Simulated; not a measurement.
# SrEuAl4Si4 (Eu on 50 % of the Sr sites, one arrangement): unfolded bands, part 2 of 3

Wanted: the spectral function A(k,E) of SrEuAl4Si4 (Eu on 50 % of the Sr sites, one arrangement) along the parent's path. Spin–orbit coupling is left out of the bands unless a step names it.

DFT, PBE+U, plane-wave PAW, default files, scalar-relativistic.

So far: Starting point; Relaxing the atoms.

The structure was built from a prototype and need not be the compound's stable phase.

**3. Unfolding onto the small cell**

The supercell folds the bands of 4 small cells together. Projecting each state on the small cell's wave vectors undoes that and gives the initial-state part of what angle-resolved photoemission maps, without matrix elements.

input.yaml reads:

```yaml
crystal:
  lattice:
    - [4.1845194164, -7.2478002344, 0.0]
    - [-4.1845194164, -7.2478002344, 0.0]
    - [-2.0922597082, 3.6239001172, -7.3265808538]
  atoms:
    - { symbol: Sr, position: [0.5, 0.5, 0.0] }
    - { symbol: Eu, position: [0.0, 0.5, 0.0], spin: 7.0 }
    - { symbol: Eu, position: [0.5, 0.0, 0.0], spin: 7.0 }
    - { symbol: Sr, position: [0.0, 0.0, 0.0] }
    - { symbol: Si, position: [0.1966786525, 0.3326463309, 0.7276487635] }
    - { symbol: Si, position: [0.6973315673, 0.3337854996, 0.7266391147] }
    - { symbol: Si, position: [0.1973315673, 0.8337854996, 0.7266391147] }
    - { symbol: Si, position: [0.6966786525, 0.8326463309, 0.7276487635] }
    - { symbol: Si, position: [0.3033213475, 0.1673536691, 0.2723512365] }
    - { symbol: Si, position: [0.8026684327, 0.1662145004, 0.2733608853] }
    - { symbol: Si, position: [0.3026684327, 0.6662145004, 0.2733608853] }
    - { symbol: Si, position: [0.8033213475, 0.6673536691, 0.2723512365] }
    - { symbol: Al, position: [0.0197755974, 0.3335019033, 0.3733013736] }
    - { symbol: Al, position: [0.5198864487, 0.3334896135, 0.3735126249] }
    - { symbol: Al, position: [0.0198864487, 0.8334896135, 0.3735126249] }
    - { symbol: Al, position: [0.5197755974, 0.8335019033, 0.3733013736] }
    - { symbol: Al, position: [0.4802244026, 0.1664980967, 0.6266986264] }
    - { symbol: Al, position: [0.9801135513, 0.1665103865, 0.6264873751] }
    - { symbol: Al, position: [0.4801135513, 0.6665103865, 0.6264873751] }
    - { symbol: Al, position: [0.9802244026, 0.6664980967, 0.6266986264] }
magnetization:
  spin_polarized: true
kpoints:
  mp_grid: { grid: [6, 4, 4] }
scf:
  occupations: { method: fermi_dirac, width: 0.05 }
  n_extra_bands: 22
hamiltonian:
  xc: pbe
  pseudopotentials: { kind: paw }
  hubbard: [{ species: Eu, l: f, u_eff: 6 }]
output:
  forces: true
  stress: true
  efg: { contact_densities: true }
  dos:
    projected:
      site_lists:
        Sr1: [0, 3]
        Eu2: [1, 2]
        Si5: [4, 7, 8, 11]
        Si6: [5, 6, 9, 10]
        Al13: [12, 15, 16, 19]
        Al14: [13, 14, 17, 18]
    de: 0.05
    e_range: [-30, 12]
    method: { smearing: { sigma: 0.1, scheme: gaussian } }
  eigenstates:
    kpoints:
      - [0.0, 0.0, 0.0]
      - [0.0, -0.1, 0.0]
      - [0.0, -0.2, 0.0]
      - [0.0, -0.3, 0.0]
      - [0.0, -0.4, 0.0]
      - [0.0, -0.5, 0.0]
      # [... 36 more points ...]
      - [0.444445, -0.27777667, -0.2222225]
      - [0.333334, -0.333332, -0.166667]
    e_range: [-9.0, 4.0]
    unfold: { supercell_matrix: [[0, -2, 0], [-2, -2, 0], [0, 1, -1]] }
```

Run with:

```bash
> dft run input.yaml --threads 4 --pin off --max-ram 12288MiB --backend cpu --events-out ev --progress --plain --runs-dir out
```

Numbers of over 12 decimals in the logs are rounded to 6 here.

Output:

```text
[...]
Sr, Eu: output.efg is read without spin–orbit coupling, which moves field gradients at and beside such atoms by some per cent and up to a factor of two; PAW files take it under magnetization.noncollinear and magnetization.spin_orbit
[...]
Crystal: 20 atoms, lattice volume = 444.409 Å³
Basis set: ecut = 420 eV, 8653 PW (Γ), exchange–correlation on 120×120×120 points (8 copies of the dense FFT grid, shifted against one another)
Bands: 87, of which v1, the nominal top of the filled ones, is band 55 counted from 1 (54 counted from 0)
Symmetry: 4 space group operations
[...]
k-points: 52 of 96
[...]
SCF iter   1: F=—  HF=-34012.685770 eV  |F-HF|=—  |Δ(HF+E_count)|=         —  Δρ=2.65e-2 (↑2.65e-2 ↓2.09e-2)  dr2=1.20e1  dr2_m=8.55e-1  M=13.895 μB ∫|m|=14.133 μB  β_m=0.30  ethr=3.10e-3  ⟨swp⟩=9.8  Hψ=55160  notcnv=0  defer=824
[...]
SCF iter  10: F=—  HF=-34013.705567 eV  |F-HF|=—  |Δ(HF+E_count)|=   1.41e-4  Δρ=5.81e-5 (↑5.81e-5 ↓6.33e-6)  dr2=1.83e-5  dr2_m=3.32e-6  M=14.015 μB ∫|m|=14.515 μB  β_m=0.99  ethr=2.50e-7  ⟨swp⟩=2.1  Hψ=15041  notcnv=0
Bands: 77, of which v1, the nominal top of the filled ones, is band 55 counted from 1 (54 counted from 0)
[...]
SCF iter   1: F=—  HF=-34013.705590 eV  |F-HF|=—  |Δ(HF+E_count)|=         —  Δρ=1.04e-4 (↑1.04e-4 ↓6.62e-6)  dr2=5.45e-5  dr2_m=1.09e-5  M=14.014 μB ∫|m|=14.515 μB  ethr=2.19e-8  ⟨swp⟩=4.1  Hψ=86541  notcnv=0
iteration 1: the SCF starts in the orbital order of the open f shells that the search before it chose, by its bands or by converging an SCF in each of two, with that order's moments; no other order was found more than 0.2 meV higher (one found slightly lower counts as degenerate)
[...]
SCF iter   2: F=—  HF=-34013.705686 eV  |F-HF|=—  |Δ(HF+E_count)|=         —  Δρ=1.65e-4 (↑1.65e-4 ↓4.05e-5)  dr2=2.90e-4  dr2_m=1.92e-5  M=14.015 μB ∫|m|=14.517 μB  β_m=0.30  ethr=2.19e-8  ⟨swp⟩=3.1  Hψ=16112  notcnv=0
[...]
SCF iter   7: F=-34013.705587 eV  HF=-34013.705587 eV  |F-HF|=1.01e-8  |Δ(HF+E_count)|=   1.91e-9  Δρ=1.17e-6 (↑1.17e-6 ↓5.58e-7)  dr2=2.19e-8  dr2_m=1.02e-9  M=14.014 μB ∫|m|=14.515 μB  ethr=6.43e-11  ⟨swp⟩=3.0  Hψ=25029  notcnv=0
SCF 1 converged in 7 iterations: F = -34013.705587 eV  dr2 = 2.19e-8
[...]
NSCF: frozen V_eff on 44 k-points
SCF converged after 17 iterations (10 of them in the search for the orbital order of the open f shells)
Magnetization: 14.0140 μB (62.0070 up, 47.9930 down)
Absolute magnetization: 14.5162 μB (∫|ρ↑−ρ↓|, with the PAW one-centre terms)
[...]
Per-site moments (μB) at R_I (Å): [(0.00129996, 1.295229), (6.887411, 1.290959), (6.887411, 1.290959), (0.00129996, 1.295229), (-0.019123, 1.038948), (-0.00884459, 1.039787), (-0.00884459, 1.039787), (-0.019123, 1.038948), (-0.019123, 1.038948), (-0.00884459, 1.039787), (-0.00884459, 1.039787), (-0.019123, 1.038948), (-0.00542243, 1.043715), (-0.002834, 1.038948), (-0.002834, 1.038948), (-0.00542243, 1.043715), (-0.00542243, 1.043715), (-0.002834, 1.038948), (-0.002834, 1.038948), (-0.00542243, 1.043715)]
Free energy (F): -34013.705587 eV
[...]
Internal energy: -34013.678418 eV  (E = F + TS)
E sigma→0 (E₀):  -34013.692002 eV
Entropy (-TS):   -0.027169 eV (-1.358 meV/atom)
Fermi energy:    7.398167 eV
[...]
--- Forces (eV/Å), atoms counted from 1 ---
  atom   1  Sr     0.00000000    -0.00000000     0.00000000
  atom   2  Eu     0.00000000     0.00000000     0.00000000
  atom   3  Eu     0.00000000     0.00000000     0.00000000
  atom   4  Sr     0.00000000     0.00000000     0.00000000
  atom   5  Si     0.00065388    -0.00068977     0.00589636
  atom   6  Si     0.00066406     0.00066806     0.00550107
  atom   7  Si     0.00066406     0.00066806     0.00550107
  atom   8  Si     0.00065388    -0.00068977     0.00589636
  atom   9  Si    -0.00065388     0.00068977    -0.00589636
  atom  10  Si    -0.00066406    -0.00066806    -0.00550107
  atom  11  Si    -0.00066406    -0.00066806    -0.00550107
  atom  12  Si    -0.00065388     0.00068977    -0.00589636
  atom  13  Al    -0.00038688    -0.00130853     0.01590639
  atom  14  Al    -0.00017279     0.00132143     0.01404640
  atom  15  Al    -0.00017279     0.00132143     0.01404640
  atom  16  Al    -0.00038688    -0.00130853     0.01590639
  atom  17  Al     0.00038688     0.00130853    -0.01590639
  atom  18  Al     0.00017279    -0.00132143    -0.01404640
  atom  19  Al     0.00017279    -0.00132143    -0.01404640
  atom  20  Al     0.00038688     0.00130853    -0.01590639
  max |Σ_I F_I| component: 6.94e-18 eV/Å
--- Stress (GPa, compression-positive) ---
        0.655748       0.075060      -0.040185
        0.075060       0.782267       0.007448
       -0.040185       0.007450       0.492978
  P = ⅓ Tr σ = 0.6437 GPa (6.437 kbar)
--- PAW observables at the nuclei: V_zz in 10²¹ V/m², potentials from the cell's mean, atoms counted from 1 ---
  atom   1  Sr V_zz =    -0.401917   η = 0.6510   by run symmetry: allowed
            electrostatic potential = -5508.146900 V   contact ρ = 401068.440443 e/Å³   contact ρ_s (e/Å³): all electrons -0.119230, valence -0.119023
  atom   2  Eu V_zz =    -0.866770   η = 0.5971   by run symmetry: allowed
[...]
atom   3  Eu V_zz =    -0.866770   η = 0.5971   by run symmetry: allowed
[...]
atom   4  Sr V_zz =    -0.401917   η = 0.6510   by run symmetry: allowed
[...]
atom   5  Si V_zz =    -0.244022   η = 0.2038   by run symmetry: allowed
[...]
atom   6  Si V_zz =    -0.279999   η = 0.6712   by run symmetry: allowed
[...]
atom   7  Si V_zz =    -0.279999   η = 0.6712   by run symmetry: allowed
[...]
atom   8  Si V_zz =    -0.244022   η = 0.2038   by run symmetry: allowed
[...]
atom   9  Si V_zz =    -0.244022   η = 0.2038   by run symmetry: allowed
[...]
atom  10  Si V_zz =    -0.279999   η = 0.6712   by run symmetry: allowed
[...]
atom  11  Si V_zz =    -0.279999   η = 0.6712   by run symmetry: allowed
[...]
atom  12  Si V_zz =    -0.244022   η = 0.2038   by run symmetry: allowed
[...]
atom  13  Al V_zz =    +0.249475   η = 0.0383   by run symmetry: allowed
[...]
atom  14  Al V_zz =    +0.288926   η = 0.0514   by run symmetry: allowed
[...]
atom  15  Al V_zz =    +0.288926   η = 0.0514   by run symmetry: allowed
[...]
atom  16  Al V_zz =    +0.249475   η = 0.0383   by run symmetry: allowed
[...]
atom  17  Al V_zz =    +0.249475   η = 0.0383   by run symmetry: allowed
[...]
atom  18  Al V_zz =    +0.288926   η = 0.0514   by run symmetry: allowed
[...]
atom  19  Al V_zz =    +0.288926   η = 0.0514   by run symmetry: allowed
[...]
atom  20  Al V_zz =    +0.249475   η = 0.0383   by run symmetry: allowed
[...]
--- Band table (eV; the first three rows and the last of 104) ---
  k-point 0 ↑: bands = [... 51 lower, 5.6275, 6.0914, 6.0945, 6.1721, 6.6993, 6.7102, 6.7335, 6.7357, ... 18 higher]
  k-point 1 ↑: bands = [... 51 lower, 5.9706, 5.9809, 6.0429, 6.2326, 6.2587, 6.4419, 6.4510, 6.4792, ... 18 higher]
  k-point 2 ↑: bands = [... 51 lower, 5.5653, 5.6274, 5.6413, 6.1627, 6.1706, 6.4740, 6.4791, 6.7093, ... 18 higher]
  k-point 51 ↓: bands = [... 51 lower, 9.0390, 9.0985, 9.1811, 9.5819, 9.6031, 10.1419, 10.2091, 10.2973, ... 18 higher]
Occupation matrices written to <dir>
```

Elapsed: 6.2 min, on 4 threads of Intel Xeon Platinum 8375C at 2.90GHz (Ice Lake), shared host; peak memory 3.8 GiB; 21 min of CPU time.

Numbers from this step:

| Quantity | Value |
| --- | --- |
| pressure | 0.6437 GPa |
| zero of energy | Fermi level |
| share of occupied states in no projected shell | 0.0088 of the occupied states in the window |
| DOS at the Fermi level | 3.346 states/eV/cell |

A(k,E), total, spin up over k along the path and E. Zero: Fermi level.

Values in eV⁻¹, 12 rows by 16 columns, each cell a mean:
```
2.2 1.9 1.1 1.0 1.3 1.3 2.0 1.7 2.3 2.8 2.7 1.5 1.1 1.8 1.6 0.4
2.1 0.9 0.1 0.1 0.6 0.1 0.1 0.9 2.0 0.7 0.5 1.0 1.5 1.0 1.4 1.7
2.8 1.3 0.9 0.8 0.3 0.0 0.0 0.5 2.5 3.1 1.4 0.3 0.7 1.5 0.6 0.1
0.7 1.6 1.7 1.0 0.2 0.2 0.6 1.4 0.9 1.8 3.3 1.5 1.7 2.0 1.4 0.4
5.0 4.5 4.1 4.9 5.2 5.7 4.9 4.2 4.8 4.5 4.2 5.9 4.4 3.6 4.0 4.8
0.5 1.1 1.7 2.2 1.6 0.9 1.4 1.6 0.7 0.3 0.9 1.0 1.8 2.3 1.9 1.6
0.1 0.7 1.0 0.1 0.7 0.3 1.2 1.0 0.1 0.2 0.9 1.3 0.7 0.1 0.5 1.0
1.0 1.1 0.7 0.9 1.2 1.7 1.2 1.1 1.0 0.9 0.0 0.1 0.9 0.7 0.7 0.9
0.1 0.0 0.6 1.0 1.1 1.3 0.9 0.0 0.1 0.1 0.0 0.0 0.4 1.4 1.4 1.3
0.0 0.0 0.0 0.1 0.1 0.0 0.0 0.0 0.0 0.0 0.0 0.0 0.0 0.1 0.1 0.0
0.1 0.5 0.9 1.0 0.9 1.2 1.0 0.7 0.1 0.0 0.0 0.0 0.5 1.0 1.1 1.1
0.9 0.5 0.1 0.9 1.2 0.9 0.6 0.3 0.9 1.0 0.9 1.0 0.4 0.7 1.0 1.0
```
Columns: k along the path (Å⁻¹) from 0 to 4.16 (not evenly spaced); rows upwards: E (eV) from -8.7 to 2.45.

A(k,E), total, spin dn over k along the path and E. Zero: Fermi level.

Ten even steps from '_' (0.0 eV⁻¹) to '@' (4.9 eV⁻¹), each cell a mean:
```
##--::++----==----++..--++--::--**%%%%####==--____----..____
__..::____________..::..__==++::__--::==..__::==------====**
++**::__________::__________::++**..____..--..::..__..----__
::__..::______....______________::--........----==++**..____
@@**__..--..__::______________--@@%%++::________..::________
::--++::__::--____________..----::--++**==----______________
______++++..____________..::--::__..====--____++####**::____
##==--__::==----..____..----..--++****--++++--..____..----..
__..--==::..----**##%%++--__--..::__..::::++++..______::::++
__..__::..==##**--::..--..::::::______..::__::******==----__
____::__--::__....______::--..____________::________::....--
____..__________::______::..__________::::====________::..__
______==--::______::..::------______..______..--________::--
__::--::....----::..::::..::::--__::..________..::__________
--..____..________--**::::..____--..__________....------==++
__________--::::----..--..______________________--------::__
____________....____________________________________________
____________________________________________________________
____________________________________________________________
______::------::----::------..________________..----------..
------..________::--++..____::------________--::________::++
__________..----::____....__________------::______------..__
```
Columns: k along the path (Å⁻¹) from 0 to 4.16 (not evenly spaced); rows upwards: E (eV) from -8.7 to 2.45.

Peaks of A(k,E) at the labelled points: for each region the eleven nearest the zero at most, each over 6 % of that point's highest, and the highest may be left out; weight and spread sum the levels within three half widths or 0.3 eV, so near peaks share levels. Peaks of the spectral function, the first 40 of 59 rows:

| point | weight on | E (eV) | A (1/eV) | weight near the peak | rms spread of levels (eV) |
| --- | --- | --- | --- | --- | --- |
| Γ | total | -1.94 | 14.56 | 3.48 | 0.059 |
| Γ | total | -1.3 | 25.23 | 3.995 | 0.006 |
| Γ | total | -0.04 | 12.63 | 2.023 | 0.036 |
| Γ | total | 0.28 | 15.23 | 3.938 | 0.058 |
| Γ | total | 0.4 | 14.07 | 4.013 | 0.068 |
| Γ | total | 0.9 | 7.838 | 3.006 | 0.098 |
| Γ | total | 1.06 | 13.36 | 3.928 | 0.137 |
| Γ | total | 1.28 | 7.237 | 2.931 | 0.104 |
| Γ | total | 2.06 | 9.774 | 3.926 | 0.12 |
| Γ | total | 2.32 | 13.12 | 3.914 | 0.118 |
| M | total | -4.4 | 9.671 | 1.992 | 0.028 |
| M | total | -2.42 | 12.34 | 4.872 | 0.123 |
| M | total | -2.36 | 12.71 | 4.872 | 0.123 |
| M | total | -2.02 | 15.84 | 6.533 | 0.158 |
| M | total | -1.92 | 11.82 | 5.534 | 0.111 |
| M | total | -1.2 | 11.23 | 1.994 | 0.019 |
| M | total | -0.26 | 7.837 | 1.993 | 0.048 |
| M | total | -0.18 | 7.732 | 1.993 | 0.048 |
| M | total | 1.9 | 6.413 | 1.98 | 0.094 |
| M | total | 2.08 | 7.025 | 1.981 | 0.094 |
| K | total | -7.8 | 24.93 | 3.999 | 0.006 |
| K | total | -5.06 | 24.53 | 3.995 | 0.01 |
| K | total | -4.26 | 11.32 | 2.001 | 0.019 |
| K | total | -2.04 | 23.88 | 9.275 | 0.095 |
| K | total | -1.9 | 26.56 | 9.26 | 0.094 |
| K | total | 1.8 | 7.438 | 2.01 | 0.054 |
| K | total | 1.9 | 7.568 | 2.01 | 0.054 |
| A | total | -2.26 | 6.449 | 3.21 | 0.124 |
| A | total | -2.1 | 10.12 | 5.092 | 0.131 |
| A | total | -1.94 | 13.4 | 4.698 | 0.103 |
| A | total | -1.04 | 14.63 | 3.9 | 0.063 |
| A | total | -0.92 | 14.07 | 3.895 | 0.062 |
| A | total | -0.36 | 18.1 | 3.995 | 0.038 |
| A | total | 0.42 | 12 | 1.995 | 0.012 |
| A | total | 1.84 | 9.16 | 3.99 | 0.096 |
| A | total | 1.98 | 15.13 | 4.989 | 0.143 |
| A | total | 2.2 | 8.867 | 4.309 | 0.13 |
| A | total | 2.28 | 8.387 | 4.321 | 0.132 |
| L | total | -2.5 | 22.66 | 4.124 | 0.024 |
| L | total | -2 | 9.39 | 3.467 | 0.084 |

The DOS has structure finer than the step of the table below, so its rows give means over 1 eV, whole bins alone (the curve runs from -21.0 to 2.17 eV). Peaks (eV: height): total -19.2: 27.8, -17.1: 54.2, -7.5: 18.5, -1.9: 56.5; Si 3p -5.3: 4.06, -3.8: 3.69, -2.4: 9.21, -1.3: 8.73; Al 3p -8.5: 2.35, -7.5: 6.07, -2.4: 6.40, 1.7: 3.78; Eu 4f -1.9: 45.5; Si 3s -8.5: 3.64, -7.5: 10.5, -3.8: 1.46.

* holds the states left over by the projection beside any projected weight of its own, shared among the starred shells. Table of DOS by E, zero at the Fermi level; means over each step; 7 of 14 lines; values in states/eV/cell:

```
E (eV)    total   Si 3p   Al 3p    Eu 4f   Si 3s    Al 3s    Eu 5d
   -20  0.00932  1.3e-4  6.8e-5        0  3.1e-5   6.9e-6   7.7e-6
   -19     5.99  0.0696  0.0333   1.3e-4  0.0135  0.00321  0.00545
   -18  0.00336  6.3e-5  3.4e-5        0  1.7e-5   3.7e-6   8.4e-6
   -17     18.0   0.259   0.128   5.6e-4  0.0570   0.0141   0.0327
   -16   4.0e-4       0       0        0       0        0        0
   -15        0       0       0        0       0        0        0
   -14        0       0       0        0       0        0        0
   -13        0       0       0        0       0        0        0
   -12        0       0       0        0       0        0        0
   -11   5.6e-4  3.0e-5  1.8e-5        0  1.9e-4   1.9e-4   4.7e-6
   -10     2.18   0.188   0.312   4.4e-4   0.762    0.683   0.0419
    -9     4.22   0.380    1.02  0.00218    1.58    0.948    0.149
    -8     7.13   0.227    2.11  0.00661    3.62    0.600    0.234
    -7     2.47  0.0258   0.831  0.00367    1.43   0.0287   0.0885
    -6     1.05   0.449   0.119  0.00112  0.0410    0.362   0.0506
    -5     6.80    2.90   0.742   0.0187   0.509     2.13    0.267
    -4     7.72    3.23    1.53   0.0617    1.16     1.03    0.293
    -3     7.97    3.64    2.85    0.193   0.289    0.357    0.290
    -2     24.6    6.22    3.52     13.1   0.313    0.273    0.695
    -1     11.8    7.46    1.92    0.528   0.202    0.122    0.898
     0     3.48    1.72   0.572   0.0372   0.128    0.289    0.440
     1     6.75   0.839    1.63   0.0212   0.367     1.24     1.46
```

Simulated valence spectra by photon energy, shown to 13 eV, since a deeper line would dwarf them at some energies; the 100 % can be that line's tail at the edge; this run's widths, added to any smearing of the DOS itself: Gaussian 0.45 eV, Lorentzian 0.1 eV plus 0.08 an eV of depth. Table of intensity by binding energy, zero at the Fermi level; values in % of the maximum within 13 eV:

```
binding energy (eV)  21.2 eV  100 eV  1486.7 eV  5950 eV  9251.7 eV
                 -1     1.41   0.543      0.618     1.66       2.74
                  0     16.2    2.33       2.32     6.00       9.17
                  1     64.8    12.6       11.6     22.3       31.1
                  2     96.5    95.8       95.7     96.2       96.7
                  3     27.6    7.68       7.17     16.6       25.7
                  4     26.7    4.59       5.41     23.8       42.0
                  5     22.1    3.26       4.27     21.0       37.0
                  6     7.58    1.21       1.82     9.64       17.4
                  7     9.35    1.56       3.10     18.7       34.1
                  8     17.0    2.78       5.68     34.9       63.8
                  9     11.9    1.88       3.91     24.3       44.8
                 10     5.97    1.05       2.45     16.4       30.7
                 11     1.62   0.351       1.20     9.24       17.8
                 12        -   0.224       1.18     9.96       19.5
```

Maxima picked by a test of local sharpness, so broad peaks and shoulders can be missing; peaks within 0.45 eV of a curve's cut are left out. Valence peaks, by row:

```
photon energy (eV)  binding energy (eV)  height (% of the maximum within 13 eV)  main shell  its share (%)
              21.2                 7.65                                   19.38       Eu 5d          44.48
              21.2                    4                                    26.7       Eu 5d          42.52
              21.2                  1.9                                     100       Eu 4f          51.49
               100                 1.95                                     100       Eu 4f          95.21
              1487                17.05                                    36.6       Sr 4p          64.14
              1487                 7.65                                   6.337       Si 3s          76.09
              1487                 1.95                                     100       Eu 4f           96.2
              5950                 19.1                                   174.2       Eu 5p          87.93
              5950                17.05                                   316.5       Eu 5p          52.26
              5950                 7.65                                   38.65       Si 3s          78.63
              5950                  4.3                                   24.37       Si 3s          39.39
              5950                  1.9                                     100       Eu 4f          84.85
              9252                 19.1                                   365.6       Eu 5p          90.25
              9252                   17                                   612.6       Eu 5p          58.84
              9252                 7.65                                    70.5       Si 3s           78.6
              9252                  4.3                                   43.16       Si 3s          40.55
              9252                  1.9                                     100       Eu 4f          75.07
```

(Part 2 of 3 ends here.)

[Logs are printed without paths, hosts, clocks, repeated set-up lines and the standing remarks that a program may print on its own settings, such as how far it seeks lower states.]

[Hosts, paths, dates, database ids (printed as entryN), source tags and the programs' standing remarks are cut or masked in the printed files.]

[Maps of the electrostatic potential energy from the program leave out the sawtooth potential of an applied field or a dipole correction, so their vacuum need not be flat; work functions include it.]
